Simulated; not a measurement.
## Decaying states in the gap of K2CuMoBr3O3

Aim: relax a made-up compound, K2CuMoBr3O3, and see how good a tunnel barrier it would be. It is built by putting Br for F, Cu for Na in the K2NaMoO3F3 structure of space group Fmm2, with the volume rescaled by atomic radii. The parent structure comes from the Materials Project.

Main program and level: unnamed code; PBE DFT, plane waves, PAW files, in the first sound run; inputs show where later runs differ.

This is a report of a sequence of runs, with most program output left out.

The structure was built from a prototype and need not be the compound's stable phase.

### 1. The structure

The structure is orthorhombic, space group Fmm2 (No. 42). Conventional cell: a = 8.934 Å, b = 9.115 Å, c = 9.226 Å, α = 90.00°, β = 90.00°, γ = 90.00°. K has 6 O at 3.08 to 3.45 Å and 6 Br at 3.17 to 3.26 Å nearest. Cu has 3 Br at 2.40 to 2.41 Å and 3 O at 2.56 Å nearest. Nearest to Mo lie 3 O at 1.89 to 1.95 Å and 3 Br at 2.15 to 2.37 Å. Nearest to O lie 1 Mo at 1.95 Å and 1 Cu at 2.56 Å and 4 K at 3.08 to 3.45 Å. Nearest to O lie 1 Mo at 1.89 Å and 1 Cu at 2.56 Å and 4 K at 3.21 Å. Br has 1 Mo at 2.15 Å and 1 Cu at 2.41 Å and 4 K at 3.17 to 3.26 Å nearest. It derives from K2NaMoO3F3. Br for F, Cu for Na in the K2NaMoO3F3 structure of space group Fmm2. Farther neighbours and most contacts between anions are not listed.

### 2. Relaxing the new crystal

The substituted atoms don't fit the parent's cell, so cell and atoms relax together. A small smearing keeps the run stable in case the gap closes on the way.

File input.yaml:

```yaml
crystal:
  lattice:
    - [0.0, 4.5576030615, 4.6130362422]
    - [4.467206915, 0.0, 4.6130362422]
    - [4.467206915, 4.5576030615, 0.0]
  atoms:
    - { symbol: K, position: [0.759338, 0.759338, 0.740662] }
    - { symbol: K, position: [0.259338, 0.259338, 0.240662] }
    - { symbol: Cu, position: [0.503479, 0.503479, 0.496521] }
    - { symbol: Mo, position: [0.02084, 0.02084, 0.97916] }
    - { symbol: O, position: [0.195194, 0.767165, 0.804806] }
    - { symbol: O, position: [0.225464, 0.225464, 0.774536] }
    - { symbol: O, position: [0.767165, 0.195194, 0.232835] }
    - { symbol: Br, position: [0.238223, 0.767282, 0.232718] }
    - { symbol: Br, position: [0.763676, 0.763676, 0.236324] }
    - { symbol: Br, position: [0.767282, 0.238223, 0.761777] }
kpoints:
  mp_grid: { grid: [4, 4, 4] }
scf:
  occupations: { method: gaussian, width: 0.03 }
hamiltonian:
  xc: pbe
output:
  forces: true
  stress: true
relax:
  f_tol: 0.02
  max_steps: 60
  cell: {}
```

On the command line:

```bash
$ dft run input.yaml --threads 2 --pin off --max-ram 4096MiB --backend cpu --events-out ev --progress --plain --runs-dir out
```

Wall time 5.2 min (2 threads of Arm Neoverse V2, shared host); peak memory 0.6 GiB.

Relaxation path (22 of 36):

```csv
step,energy less that of the first step (eV),largest force component (eV/Å),pressure (GPa),volume (Å³)
1,0.0000,8.8517,14.40,187.84
3,-4.4269,4.7578,10.35,205.36
4,-5.1762,0.9062,1.63,214.53
6,-5.4386,0.1179,0.20,226.46
8,-5.4910,0.2962,-1.06,234.08
9,-5.5306,0.3138,-0.69,230.42
11,-5.6775,0.6646,1.81,209.46
13,-5.7774,0.2898,-0.10,211.61
14,-5.8136,0.3601,0.00,211.58
16,-5.7983,0.4189,-0.57,213.43
18,-5.8270,0.0455,0.03,211.27
19,-5.8270,0.0148,0.00,211.42
21,-6.3664,0.1801,0.88,224.20
23,-6.3898,0.0235,0.02,231.64
24,-6.3893,0.0350,-0.06,232.11
26,-6.3920,0.1191,-0.01,231.92
28,-6.3921,0.0336,0.01,232.09
29,-6.3923,0.0124,0.00,232.04
31,-6.4466,0.1407,-0.01,233.90
33,-6.4474,0.0157,0.01,234.23
34*,-6.4501,0.0152,0.01,234.23
36*,-6.4505,0.0136,0.02,234.56
```

Relaxation steps marked * repeat the geometry before them on a plane-wave basis chosen anew for their cell, so energy and pressure can jump there. Other such steps can lie between the rows shown. Relaxation steps 12, 16, 32 were tried and not accepted.

Forces are held to the 4 operations that the run works with; a distortion that breaks them can't arise in this run.

```
     cell as run  before  after   change
           a (Å)   6.485  8.071  +24.5 %
           b (Å)   6.422  6.902   +7.5 %
           c (Å)   6.382  6.598   +3.4 %
           α (°)   60.86  73.39  +20.6 %
           β (°)   59.87  55.03   -8.1 %
           γ (°)   59.27  51.57  -13.0 %
volume (Å³/atom)   18.78  23.46  +24.9 %
```

The atoms that moved most (Å, as changes of fractional coordinates times the final cell):

```csv
atom,dx,dy,dz,length
O6,0.000,0.000,-0.515,0.515
Br9,0.000,0.000,-0.342,0.342
Br10,0.000,-0.038,0.173,0.177
Br8,0.000,0.038,0.173,0.177
Mo4,0.000,0.000,0.172,0.172
O7,0.155,0.000,0.002,0.155
O5,-0.155,0.000,0.002,0.155
K1,0.000,0.000,0.138,0.138
```

This step gave:

- free energy: -24714.8025 eV
- Fermi energy: 5.614 eV
- pressure: 0.02478 GPa

The largest force component on a free atom ends at 0.014 eV/Å.

### 3. Band edges

The energy window and the wavevectors of the next steps follow from the band edges, so these are searched first, off the mesh as well.

File input.yaml:

```yaml
crystal:
  lattice:
    - [0.0, 5.524714553, 5.8841438828]
    - [3.607730005, 0.0, 5.8841438828]
    - [3.607730005, 5.524714553, 0.0]
  atoms:
    - { symbol: K, position: [0.7710909824, 0.7710909824, 0.7289090176] }
    - { symbol: K, position: [0.2710909824, 0.2710909824, 0.2289090176] }
    - { symbol: Cu, position: [0.5084656349, 0.5084656349, 0.4915343651] }
    - { symbol: Mo, position: [0.0354259608, 0.0354259608, 0.9645740392] }
    - { symbol: O, position: [0.2168507979, 0.7459041133, 0.7831492021] }
    - { symbol: O, position: [0.1817419314, 0.1817419314, 0.8182580686] }
    - { symbol: O, position: [0.7459041133, 0.2168507979, 0.2540958867] }
    - { symbol: Br, position: [0.2563630737, 0.7784885445, 0.2215114555] }
    - { symbol: Br, position: [0.7345769788, 0.7345769788, 0.2654230212] }
    - { symbol: Br, position: [0.7784885445, 0.2563630737, 0.7436369263] }
kpoints:
  mp_grid: { grid: [4, 4, 4] }
  band_path: { path: [VBM, CBM], npoints: 30 }
scf:
  occupations: { method: fixed }
hamiltonian:
  xc: pbe
output:
  eigenvalues: true
  write_potential: true
  write_density: true
  volumetric_format: npy
```

Wall time 83 s (2 threads); peak memory 0.66 GiB.

This step gave:

- free energy: -24714.8027 eV
- Fermi energy: 5.300 eV
- gap on the k-mesh: 0.6269 eV
- gap on path: 0.6220 eV, by band count; negative where bands overlap
- direct gap on path: 0.6652 eV
- edge places on path: 0, 0.7681 1/A along the path

Electronic bands along the path, in eV, zero at the Fermi level (highest filled level under fixed occupations); v1 is the highest filled band, c1 the lowest empty one:

```csv
point,v4,v3,v2,v1,c1,c2,c3,c4
VBM,-1.09,-0.86,-0.65,0.00,0.68,1.24,1.64,3.05
halfway,-1.22,-1.19,-0.59,-0.33,0.65,1.15,2.45,2.90
CBM,-1.18,-0.86,-0.55,-0.41,0.63,1.22,1.96,3.13
```

The searched edges give 0.622 eV, against 0.627 eV on the mesh.

### 4. Complex bands

This step: PBE DFT, plane waves, PAW files; complex bands by layer matching along the plane's normal.

The same crystal is laid in a cell whose first two vectors span the (010) plane (indices of the standard conventional cell, whose axes can be ordered otherwise than in the bulk input). At fixed energy and wavevector in the plane the solver finds all kz, real and complex. A few wavevectors are listed, (0, 0) and (0.4896, 0.4896) in units of the plane's reciprocal vectors; the slowest state needn't be among them.

File input.yaml:

```yaml
crystal:
  lattice:
    - [6.902091351, 0.0, 0.0]
    - [3.130563237, 6.151295704, 0.0]
    - [1.885764057, -3.075647852, 5.524714553]
  atoms:
    - { symbol: K, position: [0.2710909824, 0.2710909824, 0.5] }
    - { symbol: K, position: [0.7710909824, 0.7710909824, 0.5] }
    - { symbol: Cu, position: [0.5084656349, 0.5084656349, 0.0] }
    - { symbol: Mo, position: [0.0354259608, 0.0354259608, 0.0] }
    - { symbol: O, position: [0.2168507979, 0.7459041133, 0.0] }
    - { symbol: O, position: [0.1817419314, 0.1817419314, 0.0] }
    - { symbol: O, position: [0.7459041133, 0.2168507979, 0.0] }
    - { symbol: Br, position: [0.7784885445, 0.2563630737, 0.4778745292] }
    - { symbol: Br, position: [0.7345769788, 0.7345769788, 0.0] }
    - { symbol: Br, position: [0.2563630737, 0.7784885445, 0.5221254708] }
kpoints:
  mp_grid: { grid: [4, 4, 4] }
scf:
  occupations: { method: fixed }
hamiltonian:
  xc: pbe
output:
  eigenvalues: true
  transmission:
    leads: [[0, 0]]
    kpoints: [[0.0, 0.0], [0.4896, 0.4896]]
    e_range: [-1.0, 1.62]
    de: 0.05
```

Wall time 2.2 min (2 threads); peak memory 1.4 GiB; 3.8 min of CPU time.

Numbers from this step:

- level to which the leads are filled: 0.3134 eV from the Fermi level
- decay constant at the filling level, zone centre: 0.1805 Å⁻¹
- decay constant at the filling level, slowest listed point: 0.1805 Å⁻¹

K parallel (0, 0); values up to 1.5 1/Å, a degenerate pair printed once or twice; energies at which all values exceed this have no row. The Im kz of the slowest decaying states by energy, zero at the highest filled level on the SCF mesh:

```
energy (eV)  decay 1 (Å⁻¹)  decay 2 (Å⁻¹)  decay 3 (Å⁻¹)  decay 4 (Å⁻¹)
      -1.00          0.378          0.467          0.519          0.663
      -0.90          0.155          0.386          0.500          0.528
      -0.80         0.0819          0.254          0.390          0.524
      -0.70          0.133          0.292          0.393          0.535
      -0.60          0.168          0.392          0.500          0.559
      -0.50          0.200          0.387          0.503          0.562
      -0.40          0.233          0.375          0.542          0.563
      -0.25          0.290          0.324          0.331          0.567
      -0.15          0.172          0.205          0.347          0.568
      -0.05          0.383          0.570          0.644          0.718
       0.00          0.391          0.570          0.651          0.747
       0.05          0.101          0.396          0.570          0.657
       0.15          0.150          0.400          0.570          0.667
       0.25          0.173          0.396          0.569          0.674
       0.35          0.187          0.385          0.568          0.678
       0.45          0.196          0.364          0.566          0.653
       0.55          0.203          0.318          0.543          0.598
       0.65          0.185          0.299          0.501          0.594
       0.75         0.0346          0.283          0.298          0.459
       0.85          0.237          0.307          0.376          0.408
       1.00          0.218          0.301          0.319          0.505
       1.10          0.168          0.210          0.320          0.541
       1.20          0.200          0.317          0.561          0.562
       1.30          0.180          0.312          0.547          0.570
       1.40          0.219          0.241          0.304          0.533
       1.50          0.294          0.304          0.316          0.521
       1.60          0.282          0.357          0.376          0.509
```

K parallel (0.4896, 0.4896); values up to 1.5 1/Å, a degenerate pair printed once or twice; energies at which all values exceed this have no row. Table of Im kz of the slowest decaying states by energy, zero at the highest filled level on the SCF mesh:

```
energy (eV)  decay 1 (Å⁻¹)  decay 2 (Å⁻¹)  decay 3 (Å⁻¹)  decay 4 (Å⁻¹)
      -1.00          0.393          0.549          0.600          0.627
      -0.90          0.175          0.421          0.559          0.615
      -0.80         0.0901          0.271          0.406          0.568
      -0.70          0.175          0.317          0.334          0.578
      -0.60          0.129          0.249          0.350          0.605
      -0.50          0.208          0.304          0.539          0.550
      -0.40          0.464          0.549          0.573          0.662
      -0.25          0.125          0.583          0.613          0.614
      -0.15          0.149          0.586          0.603          0.666
      -0.05          0.165          0.582          0.588          0.715
       0.00          0.171          0.569          0.589          0.726
       0.05          0.176          0.555          0.590          0.737
       0.15          0.183          0.526          0.590          0.755
       0.25          0.188          0.497          0.590          0.767
       0.35          0.188          0.465          0.588          0.772
       0.45          0.180          0.430          0.583          0.765
       0.55          0.151          0.388          0.575          0.716
       0.65          0.227          0.400          0.563          0.682
       0.75          0.199          0.216          0.452          0.523
       0.85          0.208          0.281          0.462          0.473
       1.00          0.208          0.332          0.353          0.490
       1.10          0.205          0.235          0.352          0.495
       1.20          0.200          0.366          0.499          0.606
       1.30          0.192          0.376          0.500          0.604
       1.40          0.180          0.244          0.383          0.499
       1.50          0.162          0.331          0.387          0.496
       1.60          0.128          0.384          0.390          0.492
```

At the listed wavevectors the last open channel is at +0.00 eV and the next at +0.65 eV on the grid. At +0.30 eV, the grid energy nearest the filling level (the middle of the gap on the SCF mesh), the slowest state at the listed wavevectors decays with κ = 0.180 Å⁻¹, its amplitude falling by e over 5.5 Å. Through 1 nm of this crystal that state's transmission falls by exp(−2 × 0.180 Å⁻¹ × 10 Å) = 0.027.

### 5. Band edges at another level, cutoff 500 eV

This step: r2SCAN DFT, plane waves, PAW files.

The edges again with r2SCAN, at the same atoms. Against that run the cutoff is 500 eV against 420.

File input.yaml:

```yaml
crystal:
  lattice:
    - [0.0, 5.524714553, 5.8841438828]
    - [3.607730005, 0.0, 5.8841438828]
    - [3.607730005, 5.524714553, 0.0]
  atoms:
    - { symbol: K, position: [0.7710909824, 0.7710909824, 0.7289090176] }
    - { symbol: K, position: [0.2710909824, 0.2710909824, 0.2289090176] }
    - { symbol: Cu, position: [0.5084656349, 0.5084656349, 0.4915343651] }
    - { symbol: Mo, position: [0.0354259608, 0.0354259608, 0.9645740392] }
    - { symbol: O, position: [0.2168507979, 0.7459041133, 0.7831492021] }
    - { symbol: O, position: [0.1817419314, 0.1817419314, 0.8182580686] }
    - { symbol: O, position: [0.7459041133, 0.2168507979, 0.2540958867] }
    - { symbol: Br, position: [0.2563630737, 0.7784885445, 0.2215114555] }
    - { symbol: Br, position: [0.7345769788, 0.7345769788, 0.2654230212] }
    - { symbol: Br, position: [0.7784885445, 0.2563630737, 0.7436369263] }
kpoints:
  mp_grid: { grid: [4, 4, 4] }
  band_path: { path: [VBM, CBM], npoints: 30 }
scf:
  occupations: { method: fixed }
hamiltonian:
  xc: r2scan
output:
  eigenvalues: true
```

Elapsed: 2.6 min, on 2 threads; peak memory 1.2 GiB.

This step gave:

| Quantity | Value |
| --- | --- |
| free energy | -24775.3243 eV |
| Fermi energy | 5.141 eV |
| gap on the k-mesh | 0.7041 eV |
| gap on path | 0.6981 eV, by band count; negative where bands overlap |
| direct gap on path | 0.7483 eV |
| edge places on path | 0, 0.8708 1/A along the path |

Electronic bands along the path, in eV, zero at the Fermi level (highest filled level under fixed occupations); v1 is the highest filled band, c1 the lowest empty one:

| point | v4 | v3 | v2 | v1 | c1 | c2 | c3 | c4 |
| --- | --- | --- | --- | --- | --- | --- | --- | --- |
| VBM | -1.14 | -0.90 | -0.68 | 0.00 | 0.75 | 1.30 | 1.74 | 3.28 |
| halfway | -1.09 | -0.96 | -0.75 | -0.41 | 0.81 | 0.92 | 2.02 | 2.77 |
| CBM | -1.22 | -0.90 | -0.59 | -0.38 | 0.70 | 1.28 | 2.08 | 3.29 |

The searched edges give 0.698 eV, against 0.704 eV on the mesh.

### 6. Complex bands at another level, cutoff 500 eV

This step: r2SCAN DFT, plane waves, PAW files; complex bands by layer matching along the plane's normal.

The complex bands at that level, over its own gap, at (0, 0) and (-0.5, -0.5).

File input.yaml:

```yaml
crystal:
  lattice:
    - [6.902091351, 0.0, 0.0]
    - [3.130563237, 6.151295704, 0.0]
    - [1.885764057, -3.075647852, 5.524714553]
  atoms:
    - { symbol: K, position: [0.2710909824, 0.2710909824, 0.5] }
    - { symbol: K, position: [0.7710909824, 0.7710909824, 0.5] }
    - { symbol: Cu, position: [0.5084656349, 0.5084656349, 0.0] }
    - { symbol: Mo, position: [0.0354259608, 0.0354259608, 0.0] }
    - { symbol: O, position: [0.2168507979, 0.7459041133, 0.0] }
    - { symbol: O, position: [0.1817419314, 0.1817419314, 0.0] }
    - { symbol: O, position: [0.7459041133, 0.2168507979, 0.0] }
    - { symbol: Br, position: [0.7784885445, 0.2563630737, 0.4778745292] }
    - { symbol: Br, position: [0.7345769788, 0.7345769788, 0.0] }
    - { symbol: Br, position: [0.2563630737, 0.7784885445, 0.5221254708] }
kpoints:
  mp_grid: { grid: [4, 4, 4] }
scf:
  occupations: { method: fixed }
hamiltonian:
  xc: r2scan
output:
  eigenvalues: true
  transmission:
    leads: [[0, 0]]
    kpoints: [[0.0, 0.0], [-0.5, -0.5]]
    e_range: [-1.0, 1.7]
    de: 0.05
```

Wall time 3.9 min (2 threads); peak memory 2.2 GiB; 6.8 min of CPU time.

This step gave:

* level to which the leads are filled: 0.3521 eV from the Fermi level
* decay constant at the filling level, zone centre: 0.1915 Å⁻¹
* decay constant at the filling level, slowest listed point: 0.1915 Å⁻¹

K parallel (0, 0); values up to 1.5 1/Å, a degenerate pair printed once or twice; energies at which all values exceed this have no row. Table of Im kz of the slowest decaying states by energy, zero at the highest filled level on the SCF mesh:

```
energy (eV)  decay 1 (Å⁻¹)  decay 2 (Å⁻¹)  decay 3 (Å⁻¹)  decay 4 (Å⁻¹)
      -1.00         0.0736          0.416          0.496          0.544
      -0.85         0.0713          0.264          0.423          0.538
      -0.75          0.132          0.314          0.425          0.558
      -0.60          0.188          0.423          0.499          0.547
      -0.45          0.239          0.410          0.536          0.577
      -0.30          0.300          0.369          0.376          0.580
      -0.20          0.244          0.254          0.358          0.582
      -0.05          0.414          0.584          0.665          0.727
       0.00          0.421          0.585          0.671          0.755
       0.10          0.133          0.428          0.585          0.681
       0.20          0.166          0.428          0.584          0.689
       0.35          0.192          0.417          0.582          0.695
       0.50          0.206          0.389          0.577          0.665
       0.60          0.214          0.348          0.555          0.609
       0.75          0.256          0.310          0.491          0.605
       0.90          0.248          0.327          0.343          0.418
       1.00          0.228          0.341          0.354          0.464
       1.15          0.189          0.217          0.349          0.536
       1.30          0.203          0.350          0.569          0.582
       1.45          0.166          0.215          0.345          0.561
       1.55          0.276          0.304          0.339          0.547
       1.70          0.327          0.360          0.379          0.529
```

K parallel (-0.5, -0.5); values up to 1.5 1/Å, a degenerate pair printed once or twice; energies at which all values exceed this have no row. Im kz of the slowest decaying states against energy, zero at the highest filled level on the SCF mesh:

```csv
energy (eV),decay 1 (Å⁻¹),decay 2 (Å⁻¹),decay 3 (Å⁻¹),decay 4 (Å⁻¹)
-1.000,0.0994,0.426,0.570,0.630
-0.800,0.126,0.310,0.433,0.588
-0.600,0.166,0.199,0.282,0.594
-0.400,0.487,0.560,0.592,0.669
-0.200,0.135,0.601,0.629,0.650
0.000,0.174,0.591,0.605,0.734
0.200,0.193,0.537,0.605,0.771
0.400,0.199,0.480,0.601,0.793
0.600,0.173,0.407,0.586,0.723
0.800,0.200,0.203,0.455,0.523
1.000,0.216,0.324,0.400,0.494
1.200,0.141,0.212,0.371,0.509
1.400,0.155,0.199,0.394,0.513
1.600,0.170,0.358,0.405,0.510
```

At the listed wavevectors the last open channel is at +0.00 eV and the next at +0.75 eV on the grid. At +0.35 eV, the grid energy nearest the filling level (the middle of the gap on the SCF mesh), the slowest state at the listed wavevectors decays with κ = 0.192 Å⁻¹, its amplitude falling by e over 5.2 Å; the first such run, plane (010), gave 0.180 Å⁻¹.

(Continued in part 2 of 2.)

[Logs are printed without paths, hosts, clocks, repeated set-up lines and the standing remarks that a program may print on its own settings, such as how far it seeks lower states.]

[Hosts, paths, dates, database ids (printed as entryN), source tags and the programs' standing remarks are cut or masked in the printed files.]
